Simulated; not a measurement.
## Quasiparticle gap of AlGaAs2 (zincblende [001] superlattice) (Pmm2)

Aim: the quasiparticle gap of AlGaAs2 (zincblende [001] superlattice) (Pmm2), starting from PBEsol.

Method: PBEsol, then G0W0 on it, plane waves, PAW.

Report form: the programs' logs are mostly left out.

The structure was built from a prototype and need not be the compound's stable phase.

### 1. The starting structure

The structure is tetragonal, space group P-4m2 (No. 115). Conventional cell: a = 4.000 Å, b = 4.000 Å, c = 11.315 Å, α = 90.00°, β = 90.00°, γ = 90.00°. Ga has 4 As at 2.45 Å nearest. As has 4 Ga at 2.45 Å nearest. Nearest to As lie 2 Al at 2.45 Å and 2 Ga at 2.45 Å. Al has 4 As at 2.45 Å nearest. Nearest to As lie 4 Al at 2.45 Å. It derives from GaAs. Farther neighbours are not listed. That group holds within 0.01 Å; judged at 0.001 Å it is Pmm2 (No. 25).

The start is a generated structure, not a measured one. The default PAW set here is soft_2. Its files were made with PBE.

### 2. Relaxing the structure

The structure is relaxed first.

This step: DFT, PBEsol, plane waves, PAW.

input.yaml

```yaml
crystal:
  lattice:
    - [4.0002798379, 0.0, 0.0]
    - [0.0, 4.0002798379, 0.0]
    - [0.0, 0.0, 11.3145044553]
  atoms:
    - { symbol: Ga, position: [0.0, 0.0, 0.0625784391] }
    - { symbol: As, position: [0.5, 0.0, 0.1874215609] }
    - { symbol: Ga, position: [0.5, 0.5, 0.3122646826] }
    - { symbol: As, position: [0.0, 0.5, 0.4371078043] }
    - { symbol: Al, position: [0.0, 0.0, 0.561950926] }
    - { symbol: As, position: [0.5, 0.0, 0.6871078043] }
    - { symbol: Al, position: [0.5, 0.5, 0.8122646826] }
    - { symbol: As, position: [0.0, 0.5, 0.9374215609] }
kpoints:
  mp_grid: { grid: [6, 6, 2] }
hamiltonian:
  xc: pbesol
scf:
  occupations: { method: fermi_dirac, width: 0.02 }
relax:
  f_tol: 0.015
  max_steps: 100
  cell: {}
```

Command:

```bash
dft run input.yaml --threads 3 --pin off --max-ram 92160MiB --backend cuda --events-out ev --progress --plain --runs-dir out --devices 1 --max-vram 13GiB  # rebuilt from the run's record
```

Run time: 13 s. Hardware: 1 × NVIDIA H100 80GB HBM3 (shared by 6 runs) with 3 threads of AMD EPYC 7R13 (Zen 3), shared host; peak memory 1 GiB; 23 s of CPU time.

Relaxation path:

| step | energy less that of the first step (eV) | largest force component (eV/Å) | pressure (GPa) | volume (Å³) |
| --- | --- | --- | --- | --- |
| 1 | 0.0000 | 0.0356 | 0.38 | 181.06 |
| 2 | -0.0013 | 0.0066 | 0.03 | 181.92 |
| 3 | -0.0014 | 0.0020 | -0.01 | 182.02 |
| 4* | -0.0015 | 0.0020 | 0.00 | 182.02 |

Relaxation steps marked * repeat the geometry before them on a plane-wave basis chosen anew for their cell, so energy and pressure can jump there.

The run keeps the 4 symmetry operations that it works with, so distortions that break them were not tested.

| cell as run | before | after | change |
| --- | --- | --- | --- |
| a (Å) | 4.000 | 4.012 | +0.3 % |
| b (Å) | 4.000 | 4.012 | +0.3 % |
| c (Å) | 11.315 | 11.308 | -0.1 % |
| volume (Å³/atom) | 22.63 | 22.75 | +0.5 % |

The relaxed structure:

```cif
data_structure
_symmetry_space_group_name_H-M 'P 1'
_symmetry_Int_Tables_number 1
_cell_length_a 4.0120
_cell_length_b 4.0121
_cell_length_c 11.3079
_cell_angle_alpha 90.000
_cell_angle_beta 90.000
_cell_angle_gamma 90.000
_cell_volume 182.02
loop_
_atom_site_label
_atom_site_type_symbol
_atom_site_fract_x
_atom_site_fract_y
_atom_site_fract_z
_atom_site_occupancy
Ga1 Ga 0.00000 0.00000 0.06266 1
As2 As 0.50000 0.00000 0.18727 1
Ga3 Ga 0.50000 0.50000 0.31188 1
As4 As 0.00000 0.50000 0.43695 1
Al5 Al 0.00000 0.00000 0.56192 1
As6 As 0.50000 0.00000 0.68726 1
Al7 Al 0.50000 0.50000 0.81260 1
As8 As 0.00000 0.50000 0.93758 1
```

The program's warnings for this run: band table not solved further.

### 3. Bands along the symmetry lines

Levels along a band path and on the mesh show where this functional puts the band edges.

input.yaml

```yaml
crystal:
  lattice:
    - [4.0120320543, 0.0, 0.0]
    - [0.0, 4.0121092256, 0.0]
    - [0.0, 0.0, 11.3078709731]
  atoms:
    - { symbol: Ga, position: [0.0, 0.0, 0.0626570106] }
    - { symbol: As, position: [0.5, 0.0, 0.1872739723] }
    - { symbol: Ga, position: [0.5, 0.5, 0.3118804837] }
    - { symbol: As, position: [0.0, 0.5, 0.4369493004] }
    - { symbol: Al, position: [0.0, 0.0, 0.5619231125] }
    - { symbol: As, position: [0.5, 0.0, 0.6872612803] }
    - { symbol: Al, position: [0.5, 0.5, 0.8125963987] }
    - { symbol: As, position: [0.0, 0.5, 0.9375759023] }
kpoints:
  mp_grid: { grid: [6, 6, 2] }
  band_path:
    path:
      - [[0.0, 0.0, 0.0], [0.5, 0.0, 0.0], [0.5, 0.5, 0.0], [0.0, 0.5, 0.0], [0.0, 0.0, 0.0], [0.0, 0.0, 0.5], [0.5, 0.0, 0.5], [0.5, 0.5, 0.5], [0.0, 0.5, 0.5], [0.0, 0.0, 0.5]]
      - [[0.5, 0.0, 0.0], [0.5, 0.0, 0.5]]
      - [[0.0, 0.5, 0.0], [0.0, 0.5, 0.5]]
      - [[0.5, 0.5, 0.0], [0.5, 0.5, 0.5]]
    npoints: 10
hamiltonian:
  xc: pbesol
scf:
  occupations: { method: fermi_dirac, width: 0.02 }
  n_extra_bands: 6
output:
  eigenvalues: true
  forces: true
  stress: true
  write_density: true
  write_potential: true
  elf: true
  volumetric_format: npy
```

The job ended after 9.7 s (1 × NVIDIA H100 80GB HBM3 (shared by 6 runs) with 3 threads; peak memory 1.1 GiB; 12 s of CPU time).

This step gave:

```
pressure             : -0.004392 GPa
filled bands         : 46
gap                  : 1.067 eV
valence top at       : Γ
conduction bottom at : Γ
least direct gap     : 1.067 eV
```

Over mesh and path the gap is 1.067 eV, direct, at k = Γ. The program's warnings for this run: near symmetry operations not taken.

The electronic bands at the labelled points (eV, zero at the top of the highest nominally filled band):

| point | band 43 | band 44 | band 45 | band 46 | band 47 | band 48 | band 49 | band 50 |
| --- | --- | --- | --- | --- | --- | --- | --- | --- |
| Γ | -1.52 | 0.00 | 0.00 | 0.00 | 1.07 | 1.33 | 1.80 | 2.28 |
| halfway | -1.30 | -1.28 | -1.18 | -0.22 | 1.96 | 2.35 | 2.58 | 3.01 |
| X | -0.98 | -0.97 | -0.97 | -0.96 | 1.42 | 1.45 | 3.04 | 3.04 |
| halfway | -2.27 | -2.26 | -1.74 | -1.74 | 2.64 | 2.65 | 3.05 | 3.14 |
| S | -2.42 | -2.41 | -2.41 | -2.41 | 1.32 | 1.35 | 1.88 | 1.88 |
| halfway | -2.27 | -2.26 | -1.74 | -1.74 | 2.64 | 2.65 | 3.05 | 3.14 |
| Y | -0.98 | -0.97 | -0.97 | -0.96 | 1.42 | 1.45 | 3.04 | 3.04 |
| halfway | -1.30 | -1.28 | -1.18 | -0.22 | 1.96 | 2.35 | 2.58 | 3.01 |
| Γ | -1.52 | 0.00 | 0.00 | 0.00 | 1.07 | 1.33 | 1.80 | 2.28 |
| halfway | -1.08 | -0.66 | -0.17 | -0.17 | 1.34 | 1.69 | 1.85 | 2.03 |
| Z | -0.71 | -0.71 | -0.46 | -0.46 | 1.38 | 1.70 | 2.21 | 2.27 |
| halfway | -0.68 | -0.60 | -0.54 | -0.49 | 1.63 | 2.09 | 2.30 | 2.44 |
| U | -1.10 | -1.06 | -1.00 | -0.98 | 2.16 | 2.22 | 2.76 | 2.79 |
| halfway | -1.84 | -1.83 | -1.80 | -1.80 | 2.11 | 2.17 | 2.46 | 2.49 |
| R | -2.84 | -2.81 | -2.78 | -2.76 | 2.17 | 2.40 | 2.49 | 2.72 |
| halfway | -1.84 | -1.83 | -1.80 | -1.80 | 2.11 | 2.17 | 2.46 | 2.49 |
| T | -1.10 | -1.06 | -1.00 | -0.98 | 2.16 | 2.22 | 2.76 | 2.79 |
| halfway | -0.68 | -0.60 | -0.54 | -0.49 | 1.63 | 2.09 | 2.30 | 2.44 |
| Z | -0.71 | -0.71 | -0.46 | -0.46 | 1.38 | 1.70 | 2.21 | 2.27 |
| jump to X | -0.98 | -0.97 | -0.97 | -0.96 | 1.42 | 1.45 | 3.04 | 3.04 |
| halfway | -1.11 | -1.07 | -0.99 | -0.97 | 1.75 | 1.78 | 2.96 | 2.97 |
| U | -1.10 | -1.06 | -1.00 | -0.98 | 2.16 | 2.22 | 2.76 | 2.79 |
| jump to Y | -0.98 | -0.97 | -0.97 | -0.96 | 1.42 | 1.45 | 3.04 | 3.04 |
| halfway | -1.11 | -1.07 | -0.99 | -0.97 | 1.75 | 1.78 | 2.96 | 2.97 |
| T | -1.10 | -1.06 | -1.00 | -0.98 | 2.16 | 2.22 | 2.76 | 2.79 |
| jump to S | -2.42 | -2.41 | -2.41 | -2.41 | 1.32 | 1.35 | 1.88 | 1.88 |

Valence density in the ca plane at fractional y = 0.000, with atoms of Ga and As and Al within 0.2 Å of it. It is the smooth field of the valence electrons, not physical close to the nuclei.

Values in e/Å³, 6 rows by 16 columns, each cell a mean:
```
 4  7  0  0  0  0  0  0  0  0  0  0  0  0  0  0
 0  0  1  1  0  0  0  0  0  0  1  1  0  0  0  0
 0  0  8 12  1  0  0  0  0  0  7 13  1  0  0  0
 0  0  5  8  0  0  0  0  0  0  5  8  1  0  0  0
 0  1  0  0  0  0  0  0  0  0  0  0  0  0  0  0
 8 15  0  0  0  0  0  0  0  0  0  0  0  0  0  0
```
Columns run along c (11.3 Å), rows up along a (4.0 Å). Atoms in or near the plane, at fractional coordinates: Ga at (0.06, 0.00), As at (0.19, 0.50), Al at (0.56, 0.00), As at (0.69, 0.50).

ELF in the ca plane at fractional y = 0.000, with atoms of Ga and As and Al within 0.2 Å of it. It is the smooth field of the valence electrons, not physical close to the nuclei.

Ten even steps from '_' (0.01) to '@' (0.89), each cell a mean:
```
::____..::----..__________..----..____..++**==..__________..::::
::::..::==****==::..________::--::..--%%@@%%##++--..________::::
::::--++%%%%##**++--..______....::==%%@@@@%%##**++--..______..::
..--**%%%%**++****++::__________..==%%@@%%**++******--..________
__--**##**::::==****==..________..==####**--::==**##++..________
__--**##++::::--****==..________..--**##++::::--**##++::________
..--**####==--++****--..________..==##%%##==--++****==..________
::--==##%%##******==..________..::==%%@@@@%%##****++::________..
::::::==**####++==::________..::::--**@@@@@@##**==::________..::
::..__..--====::..________..::--..____==%%##++--..________..::::
..__..__::--::..__________..----....::__--==::..__________..::::
```
Columns run along c (11.3 Å), rows up along a (4.0 Å). Atoms in or near the plane, at fractional coordinates: Ga at (0.06, 0.00), As at (0.19, 0.50), Al at (0.56, 0.00), As at (0.69, 0.50).

### 4. G0W0 on the 4×4×2 mesh

G0W0 replaces the xc potential by a self-energy built once from the orbitals of the start. Levels are corrected in the window of bands that the input names, at points of the mesh.

This step: G0W0 on PBEsol, plane waves, PAW.

input.yaml, the sections that differ from step 3:

```yaml
kpoints:
  mp_grid: { grid: [4, 4, 2] }
scf:
  occupations: { method: fixed }
gw:
  n_empty_bands: 543
  ecut_chi: 120.0
  qp_bands: [v2, c2]
  qp_kpoints: band_edges
  screening: { model: contour_deformation }
# crystal, hamiltonian: as in step 3
# output: removed
```

Wall time 60 s (1 × NVIDIA H100 80GB HBM3 (shared by 6 runs) with 3 threads); peak memory 2.6 GiB.

Numbers from this step:

* bands summed: 589
* RPA ε∞ on this mesh (eigenvalues): 17.23, 19.85, 19.85
* plane waves in the screening matrix: 529
* q-points in the mesh: 32
* G0W0 gap over the corrected points: 1.857 eV
* k of the valence top: 0, 0, 0
* k of the conduction bottom: -0.5, -0.5, 0
* starting gap on the mesh: 1.062 eV
* Z at the valence top: 0.7610
* Z at the conduction bottom: 0.7806
* least direct G0W0 gap over the corrected points: 1.899 eV

Over 12 of 18 irreducible mesh points the G0W0 gap is 1.857 eV, from k = Γ to k = (-0.500, -0.500, 0.000). The PBEsol gap of this run on the mesh is 1.062 eV. Other states bound it: the two that bound the G0W0 gap lie 1.306 eV apart in PBEsol, so state for state the correction is 1.857 − 1.306 = +0.551 eV, while gap against gap it is 1.857 − 1.062 = +0.795 eV. The start of this run differs from the step before in mesh (6×6×2 and 4×4×2). The program's warnings for this run: near symmetry operations not taken.

Labels follow the order of the start: v1 is the top filled band, c1 the lowest empty one; levels that stay degenerate share a row, the window can cut a multiplet, doubted levels are not marked in this list, bands outside the window were not corrected, and the list may be a part of the corrected levels. The levels before and after the correction (eV, zero at the valence-band top of each column):

|  | conduction bottom | valence top |
| --- | --- | --- |
| Kohn-Sham | 1.06 | 0.00 |
| G0W0 | 1.86 | 0.00 |

|  | level | occupation | energy (eV) |
| --- | --- | --- | --- |
| Kohn-Sham | Γ v2-v1 | 2 | 0.000 |
| Kohn-Sham | Γ c1 | 0 | 1.062 |
| Kohn-Sham | Γ c2 | 0 | 1.319 |
| Kohn-Sham | (-0.5 -0.5 0) v2-v1 | 2 | -2.418 |
| Kohn-Sham | (-0.5 -0.5 0) c1 | 0 | 1.306 |
| Kohn-Sham | (-0.5 -0.5 0) c2 | 0 | 1.341 |
| G0W0 | Γ v2-v1 | 2 | 0.000 |
| G0W0 | Γ c1 | 0 | 1.944 |
| G0W0 | Γ c2 | 0 | 1.899 |
| G0W0 | (-0.5 -0.5 0) v2-v1 | 2 | -2.489 |
| G0W0 | (-0.5 -0.5 0) c1 | 0 | 1.857 |
| G0W0 | (-0.5 -0.5 0) c2 | 0 | 1.891 |

The parts of the quasiparticle energy for the two states that bound the G0W0 gap, in eV on the run's own scale (QP = start + Σx + Σc − Vxc, with Σc at the quasiparticle energy):

| edge | k | band | start | Σx | Σc | Vxc | Z | QP |
| --- | --- | --- | --- | --- | --- | --- | --- | --- |
| valence top | Γ | 46 | 7.115 | −16.414 | 1.204 | −14.724 | 0.761 | 6.629 |
| conduction bottom | (-0.500, -0.500, 0.000) | 47 | 8.421 | −6.059 | −3.698 | −9.822 | 0.781 | 8.486 |

### 5. Spin-orbit coupling in PBEsol

This run has two-component orbitals with spin-orbit coupling.

This step: DFT, PBEsol with spin-orbit coupling, plane waves, PAW.

input.yaml, the sections that differ from step 4:

```yaml
kpoints:
  mp_grid: { grid: [6, 6, 2] }
  band_path:
    path:
      - [0.0, 0.0, 0.0]
      - [0.5, 0.0, 0.0]
      - [0.5, 0.5, 0.0]
      - [0.0, 0.5, 0.0]
      - [0.0, 0.0, 0.5]
      - [0.5, 0.0, 0.5]
      - [0.5, 0.5, 0.5]
      - [0.0, 0.5, 0.5]
    npoints: 1
scf:
  occupations: { method: fermi_dirac, width: 0.02 }
  n_extra_bands: 12
magnetization:
  noncollinear: true
  spin_orbit: true
output:
  eigenvalues: true
  forces: true
  stress: true
# crystal, hamiltonian: as in step 4
# gw: removed
```

Wall time 9.5 s (1 × NVIDIA H100 80GB HBM3 (shared by 6 runs) with 3 threads); peak memory 1.1 GiB.

This step gave:

```
pressure             : -0.009797 GPa
gap                  : 0.9651 eV
valence top at       : Γ
conduction bottom at : Γ
least direct gap     : 0.9651 eV
```

Over mesh and listed points the gap is 0.965 eV, direct, at k = Γ. PBEsol+SOC against PBEsol: 0.965 − 1.067 = −0.102 eV, with the same mesh, set of files (read in its fully relativistic form for the spin-orbit run) and cutoff, and both edges at the same k points. The spin-orbit run sees mesh and listed points alone, so its gap is an upper bound: the coupling can move an edge off these points, the more so as this crystal has no centre of inversion, and the change over the zone, its sign included where it is small, is not known. The program's warnings for this run: near symmetry operations not taken.

### 6. Side by side

Each gap is the least one over the points named; times are wall times on shared hosts, not benchmarks. A G0W0 time includes the run's own self-consistent start. Runs with listed points see these and the mesh alone, so an edge that moves elsewhere is missed. Rows marked * are further runs, not shown as steps, whose inputs differ from the G0W0 step on the same start in the columns given; solver thresholds can differ too.

| level | mesh | files, cutoff | bands summed, screening | points | gap (eV) | valence top | conduction bottom | least direct gap (eV) | time |
| --- | --- | --- | --- | --- | --- | --- | --- | --- | --- |
| PBEsol | 6×6×2 | soft_2 PAW, 420 eV | - | mesh and path | 1.067 | Γ | Γ | 1.067 | 9.7 s |
| PBEsol+SOC | 6×6×2 | soft_2 PAW, 420 eV | - | mesh and listed points | 0.965 | Γ | Γ | 0.965 | 9.5 s |
| G0W0@PBEsol* | 4×4×2 | soft_2 PAW, 420 eV | 183, 48 eV | 12 of 18 irreducible mesh points | 1.580 | Γ | (-0.500, -0.500, 0.000) | 1.626 | 16 s |
| G0W0@PBEsol | 4×4×2 | soft_2 PAW, 420 eV | 589, 120 eV | 12 of 18 irreducible mesh points | 1.857 | Γ | (-0.500, -0.500, 0.000) | 1.899 | 60 s |

### 7. Outcome

- PBEsol gap over mesh and path: 1.067 eV, direct, at k = Γ
- G0W0@PBEsol gap over 12 of 18 irreducible mesh points: 1.857 eV, from k = Γ to k = (-0.500, -0.500, 0.000)
- PBEsol+SOC gap over mesh and listed points: 0.965 eV
- GW settings: 4×4×2 mesh, 543 empty bands, screening to 120 eV
- known limits: finite bands, screening cutoff and k mesh; no spin-orbit coupling in G0W0; d shells not analysed

Over 12 of 18 irreducible mesh points the G0W0 gap is 1.857 eV, from k = Γ to k = (-0.500, -0.500, 0.000). The PBEsol gap of this run on the mesh is 1.062 eV. Other states bound it: the two that bound the G0W0 gap lie 1.306 eV apart in PBEsol, so state for state the correction is 1.857 − 1.306 = +0.551 eV, while gap against gap it is 1.857 − 1.062 = +0.795 eV. The valence state moves by 6.629 − 7.115 = −0.486 eV and the conduction state by 8.486 − 8.421 = +0.065 eV, on the run's own scale; with 183 bands the edge states move by +0.006 and +0.280 eV, so the split between the edges depends on the bands and cutoff. Both edges that PBEsol shows over mesh and path lie at k points where levels were corrected. G0W0 has the conduction bottom at another k point than that. Levels at other points were not corrected, so a lower G0W0 gap elsewhere in the zone is not ruled out. From 183 bands and 48 eV to 589 bands and 120 eV the gap moves by 1.857 − 1.580 = +0.277 eV; bands and screening cutoff rise together, so their parts are not told apart. Two runs can't test a law of convergence, so the limit is not known. PBEsol+SOC against PBEsol: 0.965 − 1.067 = −0.102 eV, with the same mesh, set of files (read in its fully relativistic form for the spin-orbit run) and cutoff, and both edges at the same k points. The spin-orbit run sees mesh and listed points alone, so its gap is an upper bound: the coupling can move an edge off these points, the more so as this crystal has no centre of inversion, and the change over the zone, its sign included where it is small, is not known. What spin-orbit coupling does to the G0W0 levels was not computed, so no sum with the G0W0 gap is formed. For the G0W0 step: the program's warnings for this run: near symmetry operations not taken. For the further run with 183 bands on the 4×4×2 mesh, the program warns: near symmetry operations not taken. The G0W0 runs are scalar-relativistic. One-shot GW is known to converge slowly in bands for compounds with shallow d shells. The cell holds Ga; the filling of the d shell and its place against the gap were not analysed here. No pair of G0W0 runs that differ in the mesh alone is shown (4×4×2 is a supercell whose nearest images lie 16 Å apart), so the error from the mesh is not known here. G0W0 is shown with one set of atomic data (soft_2 PAW), so the error from the files is not known here.

[Paths, hosts, dates, memory and timing lines, banners, echoed tables and standing remarks are left out of the program output.]

[Logs are printed without paths, hosts, clocks, repeated set-up lines and the standing remarks that a program may print on its own settings, such as how far it seeks lower states.]

[Runs of the session that timed out or met a known fault of the program may be left out.]

[Cells called generated may have been cut or substituted from an entry of the Crystallography Open Database or the Materials Project.]

[Hosts, paths, dates, database ids (printed as entryN), source tags and the programs' standing remarks are cut or masked in the printed files.]

[Where an RPA ε∞ is given, it is that of the G0W0 mesh and is not shown converged in it. Names of k-points follow the symmetry that the program found, which can be lower than the space group named. Band edges on a path are those of the sampled points; other points can move an edge, and change direct to indirect where valleys lie close.]

[Hybrid gaps are those of their k-mesh and are not shown converged in it.]
